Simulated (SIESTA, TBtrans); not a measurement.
# Green-function transport: 21 atomic layers of InP(001), P-terminated, between Ag(100) leads (relaxed at zero bias, lead layers held), part 2 of 3

Which level of theory is enough for the transmission of 21 atomic layers of InP(001), P-terminated, between Ag(100) leads (relaxed at zero bias, lead layers held)? The current runs along the third cell vector; the first and last atoms are layers of the leads.

SIESTA 5.4.2 and TBtrans 5.4.2; PBE, numerical atomic orbitals (DZP), PseudoDojo norm-conserving files converted to PSML; other levels are named step by step (the session's first sound run).

So far. Step 2 (Relaxation with the leads held): The path lists 4 of the run's 5 geometries; the energy of the last one is missing from the table. From the first geometry to the last the energy changes by -0.176 eV. Step 3 (One principal layer of the lead): SIESTA lists orbital radii in bohr. The longest on the lead's atoms, 6.90 bohr, is 3.65 Å, so two such orbitals overlap up to 7.30 Å; the nearest atoms of layers two apart are 10.58 Å apart.

### Step 4. The junction at zero bias, case PBE, DZP, periodic

This step: PBE, numerical atomic orbitals (DZP), PseudoDojo norm-conserving files converted to PSML; periodic run of the junction (SIESTA 5.4.2).

System of this step: 21 atomic layers of InP(001), P-terminated, between Ag(100) leads as built, then relaxed. The cell holds 47 atoms: 26 Ag, 11 P and 10 In. Its edges and angles: a = 4.150 Å, b = 4.150 Å, c = 58.243 Å, α = 90.0°, β = 90.0°, γ = 90.0°. Regions: left electrode layer, 8 atoms (8 Ag); scattering region, 31 atoms (10 Ag, 11 P and 10 In); right electrode layer, 8 atoms (8 Ag). The structure's axis is c.

The junction runs as a periodic cell, and its Hamiltonian is saved for the transmission.

Contents of DEV.fdf:

```
SystemLabel DEV
NumberOfAtoms 47
NumberOfSpecies 3
%block ChemicalSpeciesLabel
  1 47 Ag
  2 15 P
  3 49 In
%endblock ChemicalSpeciesLabel
LatticeConstant 1.0 Ang
%block LatticeVectors
  4.150000 0.000000 0.000000
  0.000000 4.150000 0.000000
  0.000000 0.000000 58.242851
%endblock LatticeVectors
AtomicCoordinatesFormat Ang
%block AtomicCoordinatesAndAtomicSpecies
  0.000000 0.000000 1.037500 1
  2.075000 2.075000 1.037500 1
  2.075000 0.000000 3.112500 1
  0.000000 2.075000 3.112500 1
  0.000000 0.000000 5.187500 1
  2.075000 2.075000 5.187500 1
  2.075000 0.000000 7.262500 1
  0.000000 2.075000 7.262500 1
  -0.000000 0.000000 9.305097 1
  2.075000 2.075000 9.297205 1
  2.075000 -0.000000 11.275040 1
  -0.000000 2.075000 11.527812 1
  -0.000000 -0.000000 12.978044 2
  2.075000 0.000000 14.536773 3
  2.075000 2.075000 16.025376 2
  -0.000000 2.075000 17.521497 3
  0.000000 0.000000 19.021408 2
  2.075000 0.000000 20.534676 3
  2.075000 2.075000 22.042631 2
  -0.000000 2.075000 23.554315 3
  0.000000 0.000000 25.063267 2
  2.075000 0.000000 26.574116 3
  2.075000 2.075000 28.084161 2
  -0.000000 2.075000 29.594222 3
  0.000000 0.000000 31.105107 2
  2.075000 0.000000 32.613852 3
  2.075000 2.075000 34.125610 2
  0.000000 2.075000 35.633415 3
  0.000000 0.000000 37.146781 2
  2.075000 -0.000000 38.646150 3
  2.075000 2.075000 40.142363 2
  0.000000 2.075000 41.631311 3
  0.000000 0.000000 43.189872 2
  2.075000 0.000000 44.638404 1
  0.000000 2.075000 44.894803 1
  -0.000000 0.000000 46.862670 1
  2.075000 2.075000 46.871158 1
  2.075000 0.000000 48.920815 1
  0.000000 2.075000 48.923469 1
  0.000000 0.000000 50.980351 1
  2.075000 2.075000 50.980351 1
  2.075000 0.000000 53.055351 1
  0.000000 2.075000 53.055351 1
  0.000000 0.000000 55.130351 1
  2.075000 2.075000 55.130351 1
  2.075000 0.000000 57.205351 1
  0.000000 2.075000 57.205351 1
%endblock AtomicCoordinatesAndAtomicSpecies
XC.Functional GGA
XC.Authors PBE
PAO.BasisSize DZP
PAO.EnergyShift 0.01 Ry
PAO.SplitNorm 0.15
Mesh.Cutoff 300 Ry
ElectronicTemperature 300 K
Spin non-polarized
MaxSCFIterations 200
SCF.MustConverge true
SCF.DM.Tolerance 0.0001
SCF.H.Tolerance 0.001 eV
SCF.Mixer.Method Pulay
SCF.Mixer.Weight 0.05
SCF.Mixer.History 10
WriteMullikenPop 1
%block kgrid.MonkhorstPack
  6 0 0 0.0
  0 6 0 0.0
  0 0 2 0.0
%endblock kgrid.MonkhorstPack
%block TS.Elecs
  Left
  Right
%endblock TS.Elecs
%block TS.Elec.Left
  HS ELEC.TSHS
  DM-init bulk
  chemical-potential Left
  semi-inf-direction -A3
  electrode-position 1
  bulk true
  Eta 0.0001 eV
  Out-of-core true
  tbt.Out-of-core false
%endblock TS.Elec.Left
%block TS.Elec.Right
  HS ELEC.TSHS
  DM-init bulk
  chemical-potential Right
  semi-inf-direction +A3
  electrode-position end -1
  bulk true
  Eta 0.0001 eV
  Out-of-core true
  tbt.Out-of-core false
%endblock TS.Elec.Right
%block TS.ChemPots
  Left
  Right
%endblock TS.ChemPots
%block TS.ChemPot.Left
  mu V/2
  contour.eq
    begin
      C-Left
      T-Left
    end
%endblock TS.ChemPot.Left
%block TS.Contour.C-Left
  part circle
  from -110.0 eV + V/2 to -10 kT + V/2
  points 40
  method g-legendre
%endblock TS.Contour.C-Left
%block TS.Contour.T-Left
  part tail
  from prev to inf
  points 10
  method g-fermi
%endblock TS.Contour.T-Left
%block TS.ChemPot.Right
  mu -V/2
  contour.eq
    begin
      C-Right
      T-Right
    end
%endblock TS.ChemPot.Right
%block TS.Contour.C-Right
  part circle
  from -110.0 eV - V/2 to -10 kT - V/2
  points 40
  method g-legendre
%endblock TS.Contour.C-Right
%block TS.Contour.T-Right
  part tail
  from prev to inf
  points 10
  method g-fermi
%endblock TS.Contour.T-Right
TS.Elecs.Neglect.Principal true
TS.Contours.Eq.Pole 2.5 eV
%block TS.Contours.nEq
  neq
%endblock TS.Contours.nEq
%block TS.Contour.nEq.neq
  part line
  from -|V|/2 - 5 kT to |V|/2 + 5 kT
  delta 0.02 eV
  method mid-rule
%endblock TS.Contour.nEq.neq
Diag.ParallelOverK true
SaveElectrostaticPotential true
DM.UseSaveDM true
SolutionMethod diagon
TS.HS.Save true
```

Run with:

```sh
$ OMP_NUM_THREADS=1 mpirun -n 4 siesta DEV.fdf > periodic.scf0.out
```

Log:

```text
[set-up: chosen lines alone; mixer, timer, moment and ruler lines and repeats of a warning are left out throughout]
                           *  WELCOME TO SIESTA  *
reinit: Reading from file DEV.fdf
reinit: System Label: DEV
Semicore shell(s) with  8 electrons included in the valence for Ag
Semicore shell(s) with 10 electrons included in the valence for In
# WARNING: This information might be incomplete!
siesta: System type = bulk
initatomlists: Number of atoms, orbitals, and projectors:     47   817   846
redata: Spin configuration                          = none
redata: Mesh Cutoff                                 =   300.0000 Ry
redata: Max. number of SCF Iter                     =      200
Total number of electrons:   679.000000
siesta: k-grid: Number of k-points = 46
Attempting to read DM from file... Failed...
InitMesh: MESH = 48 x 48 x 640 = 1474560
InitMesh: Mesh cutoff (required, used) =   300.000   333.716 Ry
[...]
iscf     Eharris(eV)        E_KS(eV)     FreeEng(eV)     dDmax    Ef(eV) dHmax(eV)
   scf:    1  -113799.021148  -124473.408307  -124473.510521  1.287333 -1.488076560.956438
   scf:    2  1961392.947799   530079.437000   530079.316154 55.572002 -3.216002**********
   scf:    3  -127636.727085  -129673.583612  -129673.604976 55.774582 -2.369136 57.673094
   scf:    4  -129673.936433  -129708.566847  -129708.594966  0.118387 -2.355301 37.648334
   scf:    5  -129650.870087  -129705.073886  -129705.098215  0.081873 -2.396785 53.849275
   scf:    6  -129745.919272  -129738.952946  -129738.980515  0.081501 -2.442833 15.778815
   scf:    7  -129792.759904  -129767.827977  -129767.853877  0.211716 -2.581171  9.051390
   scf:    8  -129804.684050  -129791.945317  -129791.958790  0.352943 -2.737185  5.727674
   scf:    9  -129791.330164  -129792.465483  -129792.483158  0.054653 -2.803776  8.956476
   scf:   10  -129792.928974  -129792.775318  -129792.792689  0.026503 -2.859338  8.355260
   scf:   11  -129793.386138  -129793.096457  -129793.114205  0.002642 -2.867221  7.118543
   scf:   12  -129794.034758  -129793.771861  -129793.788632  0.012166 -2.917553  3.104107
   scf:   13  -129793.178953  -129793.654933  -129793.671211  0.020996 -2.989851  4.262503
   scf:   14  -129793.738636  -129793.913489  -129793.929389  0.014089 -3.038420  1.275266
   scf:   15  -129793.929139  -129793.947124  -129793.962955  0.010034 -3.036741  0.893330
   scf:   16  -129793.963031  -129793.957672  -129793.973689  0.001256 -3.035161  0.319865
   scf:   17  -129793.961365  -129793.960636  -129793.976723  0.003068 -3.041437  0.196582
   scf:   18  -129793.961498  -129793.961464  -129793.977554  0.002320 -3.043942  0.150184
   scf:   19  -129793.962293  -129793.961975  -129793.978097  0.002813 -3.047088  0.079389
   scf:   20  -129793.961622  -129793.962119  -129793.978164  0.002312 -3.051631  0.131265
   scf:   21  -129793.962338  -129793.962346  -129793.978446  0.000886 -3.052701  0.010310
   scf:   22  -129793.962365  -129793.962357  -129793.978466  0.000707 -3.053933  0.009789
   scf:   23  -129793.962363  -129793.962360  -129793.978472  0.000254 -3.054330  0.006088
   scf:   24  -129793.962372  -129793.962366  -129793.978483  0.000430 -3.054740  0.004924
   scf:   25  -129793.962379  -129793.962373  -129793.978493  0.000609 -3.055182  0.004225
   scf:   26  -129793.962376  -129793.962375  -129793.978497  0.000362 -3.055430  0.003019
   scf:   27  -129793.962376  -129793.962375  -129793.978499  0.000265 -3.055590  0.002116
   scf:   28  -129793.962376  -129793.962376  -129793.978501  0.000214 -3.055716  0.001153
   scf:   29  -129793.962376  -129793.962376  -129793.978501  0.000085 -3.055759  0.000532
SCF Convergence by DM+H criterion
max |DM_out - DM_in|         :     0.0000852515
max |H_out - H_in|      (eV) :     0.0005321103
SCF cycle converged after 29 iterations
[...]
siesta: E_KS(eV) =          -129793.9624
[...]
Max    0.126083    constrained
[...]
siesta: Final energy (eV):
siesta:  Band Struct. =  -18620.841447
siesta:       Kinetic =   49589.534956
siesta:       Hartree =  851006.285604
siesta:         Edftu =       0.000000
siesta:       Eso     =       0.000000
siesta:    Ext. field =       0.000000
siesta:         Exch. =  -21153.185499
siesta:         Corr. =   -1289.067290
siesta:     Bulk bias =       0.000000
siesta:   Exch.-corr. =  -22442.252789
siesta:  Ion-electron =-1752701.480077
siesta:       Ion-ion =  744753.949931
siesta:       Ekinion =       0.000000
siesta: D3 dispersion =       0.000000
siesta:         Total = -129793.962376
siesta:         Fermi =      -3.055759
[...]
WARNING: BASIS_ENTHALPY and BASIS_HARRIS_ENTHALPY files are deprecated. They will be removed in future releases.
[...]
Job completed
Job completed
```

Wall time 14 min (4 MPI ranks of Arm Neoverse V1, shared host); peak memory 2 GiB.

This step gave:

```yaml
free_energy: -129793.9785 eV
fermi_energy: -3.056 eV
orbitals: 817
lead_step: -2.04e-4 eV
```

This run is periodic; the leads' self-energies come in only at the next step. Counted from each run's Fermi level, the end layer's on-site energies lie 2.0e-4 eV from those of the bulk electrode, a small step on average.

### Step 5. T(E) at 0 V, case PBE, DZP, periodic

This step: PBE, numerical atomic orbitals (DZP), PseudoDojo norm-conserving files converted to PSML; Hamiltonian of the periodic cell between leads' self-energies (TBtrans 5.4.2).

With the Hamiltonian fixed, the transmission follows on an energy grid along the real axis; no further self-consistency is needed.

Contents of TBT.fdf:

```
TS.Voltage 0 eV
TBT.HS DEV.TSHS
%block TBT.k
  8 0 0 0.0
  0 8 0 0.0
  0 0 1 0.0
%endblock TBT.k
%block TBT.Contour.line
  from -1.02 eV to 1.02 eV
  delta 0.04 eV
  method mid-rule
%endblock TBT.Contour.line
TBT.T.Bulk true
TBT.DOS.Gf true
TBT.T.Eig 3
TBT.Elecs.Eta 0.0001 eV
%include DEV.fdf
```

Run with:

```sh
$ OMP_NUM_THREADS=1 mpirun -n 4 tbtrans TBT.fdf > periodic.tbt0.out
```

Log:

```text
[set-up: chosen lines alone; mixer, timer, moment and ruler lines and repeats of a warning are left out throughout]
                           *  WELCOME TO TBtrans  *
reinit: Reading from file TBT.fdf
reinit: System Label: DEV
tbt: Number of transport k-points = 34
tbt: Electronic temperature (reference)             =  300.0000 K
tbt: No applied bias
tbt:           >> Electrodes <<
tbt: >> Left
tbt:   Chemical shift                               =    0.000000 eV
tbt:   Electronic temperature                       =  300.000000 K
tbt:   Electrode self-energy imaginary Eta          =  0.1000E-03 eV
tbt: >> Right
tbt:   Chemical shift                               =    0.000000 eV
tbt:   Electronic temperature                       =  300.000000 K
tbt:   Electrode self-energy imaginary Eta          =  0.1000E-03 eV
ts:              >> TBtrans contour <<
 Left principal cell is perfect!
 Right principal cell is perfect!
Region (31): [A]-device
  [ 9 -- 39 ]
  [ 1 -- 8 ]
  [ 9 -- 14 ]
  [ 40 -- 47 ]
  [ 33 -- 39 ]
Region (6): [TRI] device region
tbt: [memory] sum of electrode and sparse: 16.973 MB
tbt: Estimated file size of DEV.TBT.nc: 5.453 MB
[...]
Currents (ensure entire Fermi function window):
Left -> Right, V [V] / I [A]:  0.00000     V /  0.00000     A
Left -> Right, V [V] / P [W]:  0.00000     V /  0.00000     W
```

It took 3 min on 4 MPI ranks; peak memory 0.25 GiB.

Numbers from this step:

```yaml
transmission_at_the_fermi_level: 0.002480
open_channels_of_the_lead: 1.828
conductance: 0.002519 G₀
conductance_per_area: 1.13e12 S/m²
```

One spin. Transmission against energy, zero at the Fermi level:

```csv
energy (eV),transmission
-1.000,0.0563
-0.920,0.0922
-0.880,0.0620
-0.800,0.0120
-0.720,0.0112
-0.640,0.0154
-0.600,0.0172
-0.520,0.0106
-0.440,0.00798
-0.360,0.00619
-0.320,0.00544
-0.240,0.00421
-0.160,0.00335
-0.120,0.00304
-0.040,0.00261
0.000,0.00248
0.040,0.00240
0.120,0.00239
0.160,0.00247
0.240,0.00281
0.320,0.00356
0.360,0.00418
0.440,0.00626
0.520,0.0101
0.600,0.0149
0.640,0.0160
0.720,0.0141
0.800,0.0116
0.880,0.0121
0.920,0.0143
1.000,0.0289
```

At the mean Fermi level; k in fractions of b1, b2. Transmission by k:

```csv
k1,k2,weight,t
-0.375,0,0.03125,1.91e-4
-0.25,0,0.03125,1.39e-4
-0.125,0,0.03125,1.84e-4
0,0,0.01562,0.1559
0.5,0,0.01562,2.53e-4
-0.375,0.125,0.03125,1.09e-6
-0.25,0.125,0.03125,3.00e-6
-0.125,0.125,0.03125,3.88e-5
0,0.125,0.03125,1.86e-4
0.125,0.125,0.03125,3.88e-5
0.25,0.125,0.03125,3.00e-6
0.375,0.125,0.03125,1.09e-6
0.5,0.125,0.03125,9.99e-7
-0.375,0.25,0.03125,1.19e-9
-0.25,0.25,0.03125,2.13e-10
-0.125,0.25,0.03125,2.99e-6
0,0.25,0.03125,1.36e-4
0.125,0.25,0.03125,2.99e-6
0.25,0.25,0.03125,2.13e-10
0.375,0.25,0.03125,1.19e-9
0.5,0.25,0.03125,7.25e-10
-0.375,0.375,0.03125,8.48e-8
-0.25,0.375,0.03125,1.20e-9
-0.125,0.375,0.03125,1.10e-6
0,0.375,0.03125,1.96e-4
0.125,0.375,0.03125,1.10e-6
0.25,0.375,0.03125,1.20e-9
0.375,0.375,0.03125,8.48e-8
0.5,0.375,0.03125,1.50e-8
-0.375,0.5,0.03125,1.45e-8
-0.25,0.5,0.03125,7.18e-10
-0.125,0.5,0.03125,9.62e-7
0,0.5,0.01562,2.46e-4
0.5,0.5,0.01562,1.89e-14
```

Mulliken DOS an atom, one spin over height of the atomic layer and energy from the Fermi level.

Ten even steps from '_' (0.001 states/eV) to '@' (0.372 states/eV), each cell a mean:
```
::::::::..______________________________..::::::::::
--::::::..______________________________..::::::----
==--::::..______________________________..::::--====
--::::....______________________________....::::----
--::::..__________________________________..::::----
--::::..__________________________________..::::----
--::::..__________________________________..::::----
--::::..__________________________________..::::----
--::::..__________________________________..::::----
--::::..__________________________________..::::--::
--::--..__________________________________..--::--::
----##....______________________________....##------
--==@@::..______________________________..::@@==----
--::==....______________________________....====++==
--==##....______________________________..::##++**++
----++....______________________________....++------
----##..::__..______________________..__::..##------
::--++..::______________________________::..++----::
::::==....______________________________....==::::::
::::==....__..______________________..__....==::::::
::::++..::__..__::__::__--__::__::__..__::..++::::::
::--##..::__..__..__::__::__::__..__..__::..##==::::
```
Columns: height of the atomic layer (Å) from 9.30 to 48.9 (not evenly spaced); rows upwards: energy from the Fermi level (eV) from -1 to 1.

One spin. The open channels of the lead by energy, zero at the Fermi level:

```csv
energy (eV),open channels of the lead
-1.000,1.52
-0.960,1.58
-0.880,1.58
-0.840,1.58
-0.800,1.58
-0.720,1.58
-0.680,1.58
-0.640,1.58
-0.560,1.76
-0.520,1.76
-0.440,1.76
-0.400,1.76
-0.360,1.89
-0.280,1.83
-0.240,1.83
-0.200,1.83
-0.120,1.83
-0.080,1.83
-0.040,1.83
0.000,1.83
0.040,1.83
0.080,1.83
0.120,1.83
0.200,1.83
0.240,1.95
0.280,1.95
0.360,1.95
0.400,1.95
0.440,1.95
0.520,1.95
0.560,1.83
0.640,1.83
0.680,1.83
0.720,1.83
0.800,2.01
0.840,2.01
0.880,2.01
0.960,1.77
1.000,1.77
```

One spin; device region. The density of states, device by energy, zero at the Fermi level; read off at these points:

```csv
energy (eV),"density of states, device (states/eV)"
-1.000,3.04
-0.960,2.63
-0.920,2.78
-0.880,2.48
-0.840,2.49
-0.800,1.81
-0.720,1.63
-0.680,1.67
-0.640,1.84
-0.560,2.17
-0.520,2.62
-0.440,1.99
-0.400,1.88
-0.360,2.69
-0.280,3.20
-0.240,1.80
-0.200,1.89
-0.120,2.81
-0.080,2.12
-0.040,2.35
0.000,1.76
0.040,1.61
0.080,1.55
0.120,1.52
0.200,1.48
0.240,1.52
0.280,1.54
0.360,1.56
0.400,1.56
0.440,1.56
0.520,1.54
0.560,1.51
0.640,1.55
0.680,1.58
0.720,1.63
0.800,2.24
0.840,2.12
0.880,1.89
0.960,1.69
1.000,1.82
```

Eigenchannel transmission against energy, zero at the Fermi level:

```csv
energy (eV),channel 1,channel 2
-1.000,0.0563,3.2e-5
-0.960,0.0734,4.5e-5
-0.880,0.0619,4.0e-5
-0.840,0.0367,3.5e-5
-0.800,0.0120,3.0e-5
-0.720,0.0112,2.3e-5
-0.680,0.0124,2.0e-5
-0.640,0.0153,1.8e-5
-0.560,0.0127,1.5e-5
-0.520,0.0106,1.4e-5
-0.440,0.00797,1.2e-5
-0.400,0.00702,1.1e-5
-0.360,0.00618,1.1e-5
-0.280,0.00476,1.0e-5
-0.240,0.00420,1.0e-5
-0.200,0.00373,1.0e-5
-0.120,0.00303,1.0e-5
-0.080,0.00278,1.1e-5
-0.040,0.00260,1.1e-5
0.000,0.00247,1.1e-5
0.040,0.00239,1.2e-5
0.080,0.00236,1.3e-5
0.120,0.00238,1.4e-5
0.200,0.00258,1.7e-5
0.240,0.00279,1.9e-5
0.280,0.00310,2.1e-5
0.360,0.00415,2.8e-5
0.400,0.00501,3.4e-5
0.440,0.00622,4.0e-5
0.520,0.0101,5.8e-5
0.560,0.0126,7.1e-5
0.640,0.0158,1.1e-4
0.680,0.0153,1.5e-4
0.720,0.0139,2.0e-4
0.800,0.0113,3.8e-4
0.840,0.0108,5.5e-4
0.880,0.0112,8.3e-4
0.960,0.0170,0.00224
1.000,0.0248,0.00412
```

The conductance is 0.00252 G0. At the Fermi level one eigenchannel carries it, with T = 0.0025 (means over the transverse mesh). A single transverse k-point gives 98 % of T at the Fermi level, so the value hangs on the mesh. By hand: With G0 = 2e²/h = 77.48 µS, G = 0.00252 × 77.48 µS = 0.195 µS, a resistance of 5.12 MΩ a cell. Per area that is a resistance of 0.882 Ω µm². The largest transmission lies at normal incidence, 0.16.

(Part 2 of 3 ends here.)

[Logs are printed without paths, hosts, clocks, repeated set-up lines and the standing remarks that a program may print on its own settings, such as how far it seeks lower states.]

[Hosts, paths, dates, database ids (printed as entryN), source tags and the programs' standing remarks are cut or masked in the printed files.]

[The hand estimate by Mott's formula is printed only where it lies within 25 % of the full integral.]
